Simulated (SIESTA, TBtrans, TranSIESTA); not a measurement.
# Transport through 11 atomic layers of ZnSe(001), Se-terminated, between Al(100) leads (relaxed at zero bias, lead layers held), part 2 of 4

Aim: how much does the transmission of 11 atomic layers of ZnSe(001), Se-terminated, between Al(100) leads (relaxed at zero bias, lead layers held) hang on the level of theory, and what does each level cost? The current runs along the third cell vector; the first and last atoms are layers of the leads.

SIESTA 5.4.2, TranSIESTA 5.4.2 and TBtrans 5.4.2; PBE, numerical atomic orbitals (DZP), PseudoDojo norm-conserving files converted to PSML; other levels are named step by step (the session's first sound run).

So far. Step 2 (Relaxation with the leads held): The path lists 10 of the run's 11 geometries; the energy of the last one is missing from the table. From the first geometry to the last the energy changes by -2.45 eV. Step 3 (One principal layer of the lead): SIESTA lists orbital radii in bohr. The longest on the lead's atoms, 7.97 bohr, is 4.22 Å, so two such orbitals overlap up to 8.43 Å; the nearest atoms of layers two apart are 10.30 Å apart.

## 4. Self-consistent junction, 0 V

This step: PBE, numerical atomic orbitals (DZP), PseudoDojo norm-conserving files converted to PSML; open system by non-equilibrium Green functions (TranSIESTA 5.4.2).

System of this step: 11 atomic layers of ZnSe(001), Se-terminated, between Al(100) leads as built, then relaxed. The cell holds 37 atoms: 26 Al, 6 Se and 5 Zn. Its edges and angles: a = 4.040 Å, b = 4.040 Å, c = 41.562 Å, α = 90.0°, β = 90.0°, γ = 90.0°. Regions: left electrode layer, 8 atoms (8 Al); scattering region, 21 atoms (10 Al, 6 Se and 5 Zn); right electrode layer, 8 atoms (8 Al). The structure's axis is c.

Now the junction itself. A periodic cycle gives a start, then the density is found from Green functions with open boundaries, summed on a complex contour that starts below the deepest valence shell.

Input file DEV.fdf:

```
SystemLabel DEV
NumberOfAtoms 37
NumberOfSpecies 3
%block ChemicalSpeciesLabel
  1 13 Al
  2 34 Se
  3 30 Zn
%endblock ChemicalSpeciesLabel
LatticeConstant 1.0 Ang
%block LatticeVectors
  4.040000 0.000000 0.000000
  0.000000 4.040000 0.000000
  0.000000 0.000000 41.561637
%endblock LatticeVectors
AtomicCoordinatesFormat Ang
%block AtomicCoordinatesAndAtomicSpecies
  0.000000 0.000000 1.010000 1
  2.020000 2.020000 1.010000 1
  2.020000 0.000000 3.030000 1
  0.000000 2.020000 3.030000 1
  0.000000 0.000000 5.050000 1
  2.020000 2.020000 5.050000 1
  2.020000 0.000000 7.070000 1
  0.000000 2.020000 7.070000 1
  -0.000000 0.000000 8.907755 1
  2.020000 2.020000 8.955792 1
  2.020000 0.000000 10.690767 1
  0.000000 2.020000 10.875821 1
  -0.000000 0.000000 12.803717 2
  2.020000 0.000000 14.260824 3
  2.020000 2.020000 15.642280 2
  0.000000 2.020000 17.021213 3
  -0.000000 -0.000000 18.398344 2
  2.020000 -0.000000 19.772836 3
  2.020000 2.020000 21.148018 2
  -0.000000 2.020000 22.525328 3
  0.000000 0.000001 23.905382 2
  2.020000 0.000000 25.289018 3
  2.020000 2.020000 26.749376 2
  2.020000 -0.000000 28.864421 1
  0.000000 2.020000 28.678355 1
  -0.000000 -0.000000 30.613083 1
  2.020000 2.020000 30.666265 1
  2.020000 -0.000000 32.543617 1
  0.000000 2.020000 32.548880 1
  0.000000 0.000000 34.491637 1
  2.020000 2.020000 34.491637 1
  2.020000 0.000000 36.511637 1
  0.000000 2.020000 36.511637 1
  0.000000 0.000000 38.531637 1
  2.020000 2.020000 38.531637 1
  2.020000 0.000000 40.551637 1
  0.000000 2.020000 40.551637 1
%endblock AtomicCoordinatesAndAtomicSpecies
XC.Functional GGA
XC.Authors PBE
PAO.BasisSize DZP
PAO.EnergyShift 0.01 Ry
PAO.SplitNorm 0.15
Mesh.Cutoff 300 Ry
ElectronicTemperature 300 K
Spin non-polarized
MaxSCFIterations 200
SCF.MustConverge true
SCF.DM.Tolerance 0.002
SCF.H.Tolerance 0.03 eV
TS.SCF.DM.Tolerance 0.0001
TS.SCF.H.Tolerance 2.205e-04 Ry
SCF.Mixer.Method Pulay
SCF.Mixer.Weight 0.05
SCF.Mixer.History 10
WriteMullikenPop 1
%block kgrid.MonkhorstPack
  6 0 0 0.0
  0 6 0 0.0
  0 0 2 0.0
%endblock kgrid.MonkhorstPack
%block TS.Elecs
  Left
  Right
%endblock TS.Elecs
%block TS.Elec.Left
  HS ELEC.TSHS
  DM-init bulk
  chemical-potential Left
  semi-inf-direction -A3
  electrode-position 1
  bulk true
  Eta 0.0001 eV
  Out-of-core true
  tbt.Out-of-core false
%endblock TS.Elec.Left
%block TS.Elec.Right
  HS ELEC.TSHS
  DM-init bulk
  chemical-potential Right
  semi-inf-direction +A3
  electrode-position end -1
  bulk true
  Eta 0.0001 eV
  Out-of-core true
  tbt.Out-of-core false
%endblock TS.Elec.Right
%block TS.ChemPots
  Left
  Right
%endblock TS.ChemPots
%block TS.ChemPot.Left
  mu V/2
  contour.eq
    begin
      C-Left
      T-Left
    end
%endblock TS.ChemPot.Left
%block TS.Contour.C-Left
  part circle
  from -150.0 eV + V/2 to -10 kT + V/2
  points 40
  method g-legendre
%endblock TS.Contour.C-Left
%block TS.Contour.T-Left
  part tail
  from prev to inf
  points 10
  method g-fermi
%endblock TS.Contour.T-Left
%block TS.ChemPot.Right
  mu -V/2
  contour.eq
    begin
      C-Right
      T-Right
    end
%endblock TS.ChemPot.Right
%block TS.Contour.C-Right
  part circle
  from -150.0 eV - V/2 to -10 kT - V/2
  points 40
  method g-legendre
%endblock TS.Contour.C-Right
%block TS.Contour.T-Right
  part tail
  from prev to inf
  points 10
  method g-fermi
%endblock TS.Contour.T-Right
TS.Elecs.Neglect.Principal true
TS.Contours.Eq.Pole 2.5 eV
%block TS.Contours.nEq
  neq
%endblock TS.Contours.nEq
%block TS.Contour.nEq.neq
  part line
  from -|V|/2 - 5 kT to |V|/2 + 5 kT
  delta 0.02 eV
  method mid-rule
%endblock TS.Contour.nEq.neq
Diag.ParallelOverK true
SaveElectrostaticPotential true
DM.UseSaveDM true
SolutionMethod transiesta
TS.Voltage 0 eV
TS.SCF.dQ.Converge false
TS.Contours.nEq.Eta 0.005 eV
```

Started as:

```
$ OMP_NUM_THREADS=1 mpirun -n 4 siesta DEV.fdf > dzp.scf0.out
```

Output:

```text
[set-up: chosen lines alone; mixer, timer, moment and ruler lines and repeats of a warning are left out throughout]
                           *  WELCOME TO SIESTA  *
reinit: Reading from file DEV.fdf
reinit: System Label: DEV
Semicore shell(s) with 10 electrons included in the valence for Se
Semicore shell(s) with  8 electrons included in the valence for Zn
# WARNING: This information might be incomplete!
siesta: System type = bulk
initatomlists: Number of atoms, orbitals, and projectors:     37   541   666
redata: Spin configuration                          = none
redata: Mesh Cutoff                                 =   300.0000 Ry
redata: Max. number of SCF Iter                     =      200
Total number of electrons:   274.000000
siesta: k-grid: Number of k-points = 46
Electrode: Left has very few k-points in the semi-infinite direction, at least 20 is recommended.
ts: Voltage                                         =    0.0000 Volts
ts: Electronic temperature                          =  300.000000 K
ts: Solution method                                 =    BTD
ts:           >> Electrodes <<
ts: >> Left
ts:   Semi-infinite direction for electrode         = negative wrt. E3
ts:   Chemical shift                                =    0.000000 eV
ts:   Electronic temperature                        =  300.000000 K
ts:   Bulk H, S in electrode region                 =    T
ts: >> Right
ts:   Semi-infinite direction for electrode         = positive wrt. E3
ts:   Chemical shift                                =    0.000000 eV
ts:   Electronic temperature                        =  300.000000 K
ts:   Bulk H, S in electrode region                 =    T
ts:            >> Residual contour <<
ts:    Number of poles                              =   16
ts:          >> Equilibrium contour <<
 Left principal cell is perfect!
 Right principal cell is perfect!
Attempting to read DM, EDM from TSDE file... Failed...
Attempting to read DM from file... Failed...
transiesta: Initialization run using siesta
InitMesh: MESH = 48 x 48 x 450 = 1036800
InitMesh: Mesh cutoff (required, used) =   300.000   323.998 Ry
[...]
iscf     Eharris(eV)        E_KS(eV)     FreeEng(eV)     dDmax    Ef(eV) dHmax(eV)
   scf:    1    44028.899871   -18604.286282   -18604.408048  1.573515 -1.346841**********
   scf:    2   521799.985926    98025.939261    98025.927900 77.958331-78.502775**********
   scf:    3   -28280.890467    25507.191362    25507.171981 76.440207-19.647907**********
   scf:    4    18706.805763    22083.611671    22083.597720  0.347952-17.631754**********
   scf:    5    22116.607400    22092.428057    22092.410344  0.184761-18.577842**********
   scf:    6    22757.761634    22418.521445    22418.500152  0.163457-19.313439**********
   scf:    7   -27211.150466   -43052.508427   -43052.542616  3.192480  2.556793665.344468
   scf:    8  1352951.843408   432398.621979   432398.612338 52.073012 28.261487**********
   scf:    9  1111428.572486   748809.284159   748809.110677230.593236 42.712586**********
   scf:   10   158900.955085   430569.467659   430569.458532233.420574 27.661137**********
   scf:   11   717233.972529   567674.378380   567674.233854  9.144608 27.723345**********
   scf:   12   260708.949369   406934.582150   406934.578419 24.115270 22.122591**********
[... 157 further cycles ...]
ts-scf:  100   -50376.688885   -50376.728087   -50376.728087  0.002506 -4.867839  0.046575
ts-q:         D        E1        C1        E2        C2         dQ
ts-q:   224.288    21.607     1.889    21.607     2.196 -0.198E-01
ts-scf:  101   -50376.744973   -50376.735959   -50376.735959  0.000640 -4.867839  0.025982
ts-q:   224.289    21.607     1.888    21.607     2.197 -0.191E-01
ts-scf:  102   -50376.743460   -50376.739236   -50376.739236  0.001042 -4.867839  0.003793
ts-q:   224.289    21.607     1.887    21.607     2.198 -0.184E-01
ts-scf:  103   -50376.747666   -50376.742987   -50376.742987  0.000882 -4.867839  0.013149
ts-q:   224.289    21.607     1.887    21.607     2.198 -0.187E-01
ts-scf:  104   -50376.733943   -50376.738657   -50376.738657  0.000201 -4.867839  0.004080
ts-q:   224.289    21.607     1.887    21.607     2.198 -0.187E-01
ts-scf:  105   -50376.740062   -50376.739349   -50376.739349  0.000172 -4.867839  0.004598
ts-q:   224.289    21.607     1.886    21.607     2.199 -0.189E-01
ts-scf:  106   -50376.738414   -50376.739018   -50376.739018  0.000384 -4.867839  0.008507
ts-q:   224.289    21.607     1.886    21.607     2.199 -0.189E-01
ts-scf:  107   -50376.738655   -50376.738889   -50376.738889  0.000094 -4.867839  0.005858
ts-q:   224.289    21.607     1.886    21.607     2.199 -0.187E-01
ts-scf:  108   -50376.745380   -50376.741973   -50376.741973  0.000108 -4.867839  0.001965
ts-q:   224.290    21.607     1.886    21.607     2.198 -0.190E-01
ts-scf:  109   -50376.735150   -50376.738764   -50376.738764  0.000197 -4.867839  0.005808
ts-q:   224.290    21.607     1.886    21.607     2.199 -0.188E-01
ts-scf:  110   -50376.743372   -50376.740953   -50376.740953  0.000110 -4.867839  0.002149
ts-q:   224.290    21.607     1.886    21.607     2.199 -0.187E-01
ts-scf:  111   -50376.744536   -50376.742649   -50376.742649  0.000043 -4.867839  0.001013
SCF Convergence by DM+H criterion
max |DM_out - DM_in|         :     0.0000431012
max |H_out - H_in|      (eV) :     0.0010128012
     Q(TS) - Q(dev)          :    -0.0186823232
SCF cycle converged after 111 iterations
[...]
siesta: E_KS(eV) =           -49861.3030
[...]
Max    0.883966    constrained
[...]
Max    0.883966    constrained
[...]
transiesta: Charge distribution, target =    274.00000
Total charge                  [Q]  :    273.98132
Device                        [D]  :    224.28978
Left                          [E1] :    21.60729
Left                 / device [C1] :     1.88555
Right                         [E2] :    21.60729
Right                / device [C2] :     2.19869
Other                         [O]  :      2.39271
Excess charge                [dQ]  : -1.86823E-02
[...]
siesta: Final energy (eV):
siesta:  Band Struct. =   -9011.453601
siesta:       Kinetic =   26070.092227
siesta:       Hartree =  192898.551208
siesta:         Edftu =       0.000000
siesta:       Eso     =       0.000000
siesta:    Ext. field =       0.000000
siesta:         Exch. =   -7314.887580
siesta:         Corr. =    -475.878257
siesta:     Bulk bias =       0.000000
siesta:   Exch.-corr. =   -7790.765837
siesta:  Ion-electron = -413871.237665
siesta:       Ion-ion =  152832.057117
siesta:       Ekinion =       0.000000
siesta: D3 dispersion =       0.000000
siesta:         Total =  -49861.302950
ts:         E-dN  =       0.000000
ts:     Band Stru =   -8588.105667
ts:       Kinetic =   25715.110767
ts:      Ion-elec = -414031.695903
ts:         Total =  -50376.742649
siesta:         Fermi =      -4.867839
[...]
WARNING: BASIS_ENTHALPY and BASIS_HARRIS_ENTHALPY files are deprecated. They will be removed in future releases.
[...]
Job completed
Job completed
```

The job ended after 37 min (4 MPI ranks of Arm Neoverse V1, shared host; peak memory 2 GiB).

Numbers from this step:

* orbitals: 541
* excess charge of the open region: -0.0187 e

The open region is not held to a fixed charge; it ends 0.019 electron under neutrality, which is small.

## 5. Transmission at zero bias

This step: PBE, numerical atomic orbitals (DZP), PseudoDojo norm-conserving files converted to PSML; open system by non-equilibrium Green functions (TBtrans 5.4.2).

T(E) comes from the Green function of the saved Hamiltonian with both leads attached, energy by energy.

Input file TBT.fdf:

```
TS.Voltage 0 eV
%block TBT.k
  12 0 0 0.0
  0 12 0 0.0
  0 0 1 0.0
%endblock TBT.k
%block TBT.Contour.line
  from -0.62 eV to 0.62 eV
  delta 0.04 eV
  method mid-rule
%endblock TBT.Contour.line
TBT.T.Bulk true
TBT.DOS.Gf true
TBT.T.Eig 0
TBT.Elecs.Eta 0.0001 eV
%include DEV.fdf
```

Started as:

```
$ OMP_NUM_THREADS=1 mpirun -n 4 tbtrans TBT.fdf > dzp.tbt0.out
```

Output:

```text
[set-up: chosen lines alone; mixer, timer, moment and ruler lines and repeats of a warning are left out throughout]
                           *  WELCOME TO TBtrans  *
reinit: Reading from file TBT.fdf
reinit: System Label: DEV
tbt: Number of transport k-points = 74
tbt: Electronic temperature (reference)             =  300.0000 K
tbt: No applied bias
tbt:           >> Electrodes <<
tbt: >> Left
tbt:   Chemical shift                               =    0.000000 eV
tbt:   Electronic temperature                       =  300.000000 K
tbt:   Electrode self-energy imaginary Eta          =  0.1000E-03 eV
tbt: >> Right
tbt:   Chemical shift                               =    0.000000 eV
tbt:   Electronic temperature                       =  300.000000 K
tbt:   Electrode self-energy imaginary Eta          =  0.1000E-03 eV
ts:              >> TBtrans contour <<
 Left principal cell is perfect!
 Right principal cell is perfect!
Region (21): [A]-device
  [ 9 -- 29 ]
  [ 1 -- 8 ]
  [ 9 -- 14 ]
  [ 30 -- 37 ]
  [ 23 -- 29 ]
Region (4): [TRI] device region
tbt: [memory] sum of electrode and sparse: 22.729 MB
tbt: Estimated file size of DEV.TBT.nc: 4.769 MB
[...]
Currents (ensure entire Fermi function window):
Left -> Right, V [V] / I [A]:  0.00000     V /  0.00000     A
Left -> Right, V [V] / P [W]:  0.00000     V /  0.00000     W
```

Wall time 86 s (4 MPI ranks); peak memory 0.26 GiB.

Numbers from this step:

| Quantity | Value |
| --- | --- |
| transmission at the Fermi level | 0.003288 |
| open channels of the lead | 3.173 |
| conductance | 0.003455 G₀ |
| conductance per area | 1.64e12 S/m² |

One spin. Table of transmission by energy, zero at the Fermi level:

energy (eV), transmission and a bar from the least value:
```
   -0.600     0.0021 #
   -0.560     0.0018 
   -0.520     0.0025 ##
   -0.480     0.0059 ##########
   -0.440     0.0092 ###################
   -0.400     0.0096 ####################
   -0.360     0.0083 #################
   -0.320     0.0071 ##############
   -0.280     0.0059 ###########
   -0.240     0.0057 ##########
   -0.200     0.0046 #######
   -0.160     0.0040 ######
   -0.120     0.0034 ####
   -0.080     0.0029 ###
   -0.040     0.0041 ######
    0.000     0.0033 ####
    0.040     0.0034 ####
    0.080     0.0031 ###
    0.120     0.0030 ###
    0.160     0.0024 ##
    0.200     0.0117 #########################
    0.240     0.0135 ##############################
    0.280     0.0074 ##############
    0.320     0.0062 ###########
    0.360     0.0059 ##########
    0.400     0.0075 ###############
    0.440     0.0109 #######################
    0.480     0.0125 ###########################
    0.520     0.0121 ##########################
    0.560     0.0118 ##########################
    0.600     0.0123 ###########################
```

At the mean Fermi level; k in fractions of b1, b2. Transmission by k, the first 40 of 74 rows:

| k1 | k2 | weight | t |
| --- | --- | --- | --- |
| -0.4167 | 0 | 0.01389 | 5.42e-4 |
| -0.3333 | 0 | 0.01389 | 0.004235 |
| -0.25 | 0 | 0.01389 | 0.002909 |
| -0.1667 | 0 | 0.01389 | 0.002161 |
| -0.08333 | 0 | 0.01389 | 0.04743 |
| 0 | 0 | 0.006944 | 0.1461 |
| 0.5 | 0 | 0.006944 | 2.66e-8 |
| -0.4167 | 0.08333 | 0.01389 | 5.52e-4 |
| -0.3333 | 0.08333 | 0.01389 | 0.004641 |
| -0.25 | 0.08333 | 0.01389 | 0.001528 |
| -0.1667 | 0.08333 | 0.01389 | 7.76e-4 |
| -0.08333 | 0.08333 | 0.01389 | 0.009029 |
| 0 | 0.08333 | 0.01389 | 0.04784 |
| 0.08333 | 0.08333 | 0.01389 | 0.009029 |
| 0.1667 | 0.08333 | 0.01389 | 7.76e-4 |
| 0.25 | 0.08333 | 0.01389 | 0.001528 |
| 0.3333 | 0.08333 | 0.01389 | 0.004641 |
| 0.4167 | 0.08333 | 0.01389 | 5.52e-4 |
| 0.5 | 0.08333 | 0.01389 | 8.11e-6 |
| -0.4167 | 0.1667 | 0.01389 | 6.78e-6 |
| -0.3333 | 0.1667 | 0.01389 | 3.27e-5 |
| -0.25 | 0.1667 | 0.01389 | 9.11e-5 |
| -0.1667 | 0.1667 | 0.01389 | 1.48e-4 |
| -0.08333 | 0.1667 | 0.01389 | 0.001229 |
| 0 | 0.1667 | 0.01389 | 0.002214 |
| 0.08333 | 0.1667 | 0.01389 | 0.001229 |
| 0.1667 | 0.1667 | 0.01389 | 1.48e-4 |
| 0.25 | 0.1667 | 0.01389 | 9.11e-5 |
| 0.3333 | 0.1667 | 0.01389 | 3.27e-5 |
| 0.4167 | 0.1667 | 0.01389 | 6.78e-6 |
| 0.5 | 0.1667 | 0.01389 | 1.31e-5 |
| -0.4167 | 0.25 | 0.01389 | 1.79e-5 |
| -0.3333 | 0.25 | 0.01389 | 1.73e-4 |
| -0.25 | 0.25 | 0.01389 | 4.53e-5 |
| -0.1667 | 0.25 | 0.01389 | 8.60e-5 |
| -0.08333 | 0.25 | 0.01389 | 0.001011 |
| 0 | 0.25 | 0.01389 | 0.003125 |
| 0.08333 | 0.25 | 0.01389 | 0.001011 |
| 0.1667 | 0.25 | 0.01389 | 8.60e-5 |
| 0.25 | 0.25 | 0.01389 | 4.53e-5 |

Mulliken DOS an atom, one spin over height of the atomic layer and energy from the Fermi level.

Ten even steps from '_' (0.00 states/eV) to '@' (0.91 states/eV), each cell a mean:
```
..::..__________________..::::..
..::..__________________..::....
..::..__________________..::::..
::--::__________________..--::..
..::..__________________..::::..
::::..________________....--::::
..::..__________________..::....
..::..__________________..::....
**@@--..________________..::....
==++::__________________..::....
::--..__________________..::....
--==--..________________..::::::
::::..__________________..::::::
..::..__________________..::::::
..::..__________________..::::::
..::..__________________..::::..
..::..__________________..::....
..::..__________________..::....
..::..__________________..::::..
......__________________........
..::..__________________........
..::..__________________........
```
Columns: height of the atomic layer (Å) from 8.93 to 32.5 (not evenly spaced); rows upwards: energy from the Fermi level (eV) from -0.6 to 0.6.

One spin. Open channels of the lead against energy, zero at the Fermi level:

energy (eV), open channels of the lead and a bar from the least value:
```
   -0.600       3.06 ###
   -0.560       3.01 
   -0.520       3.01 
   -0.480       3.01 
   -0.440       3.01 
   -0.400       3.06 ###
   -0.360       3.12 #####
   -0.320       3.14 ######
   -0.280       3.14 ######
   -0.240       3.20 #########
   -0.200       3.26 ###########
   -0.160       3.26 ###########
   -0.120       3.26 ###########
   -0.080       3.31 ##############
   -0.040       3.31 ##############
    0.000       3.17 ########
    0.040       3.23 ##########
    0.080       3.23 ##########
    0.120       3.17 ########
    0.160       3.13 ######
    0.200       3.13 ######
    0.240       3.13 ######
    0.280       3.19 ########
    0.320       3.35 ################
    0.360       3.35 ################
    0.400       3.35 ################
    0.440       3.30 #############
    0.480       3.33 ###############
    0.520       3.55 #########################
    0.560       3.55 #########################
    0.600       3.66 ##############################
```

One spin; device region. Table of density of states, device by energy, zero at the Fermi level; read off at these points:

| energy (eV) | density of states, device (states/eV) |
| --- | --- |
| -0.600 | 2.16 |
| -0.560 | 2.06 |
| -0.480 | 2.08 |
| -0.440 | 2.15 |
| -0.360 | 2.04 |
| -0.320 | 2.07 |
| -0.240 | 2.50 |
| -0.200 | 2.28 |
| -0.160 | 2.42 |
| -0.080 | 2.71 |
| -0.040 | 4.21 |
| 0.000 | 3.06 |
| 0.040 | 2.49 |
| 0.080 | 2.37 |
| 0.120 | 7.78 |
| 0.160 | 2.10 |
| 0.200 | 2.25 |
| 0.240 | 2.28 |
| 0.320 | 3.44 |
| 0.360 | 2.42 |
| 0.400 | 3.30 |
| 0.440 | 2.69 |
| 0.480 | 2.54 |
| 0.560 | 2.21 |
| 0.600 | 2.57 |

The conductance is 0.00345 G0. By hand: With G0 = 2e²/h = 77.48 µS, G = 0.00345 × 77.48 µS = 0.268 µS, a resistance of 3.74 MΩ a cell. Per area that is a resistance of 0.610 Ω µm². The largest transmission lies at normal incidence, 0.15.

(Part 2 of 4 ends here.)

[Logs are printed without paths, hosts, clocks, repeated set-up lines and the standing remarks that a program may print on its own settings, such as how far it seeks lower states.]

[Hosts, paths, dates, database ids (printed as entryN), source tags and the programs' standing remarks are cut or masked in the printed files.]

[The hand estimate by Mott's formula is printed only where it lies within 25 % of the full integral.]
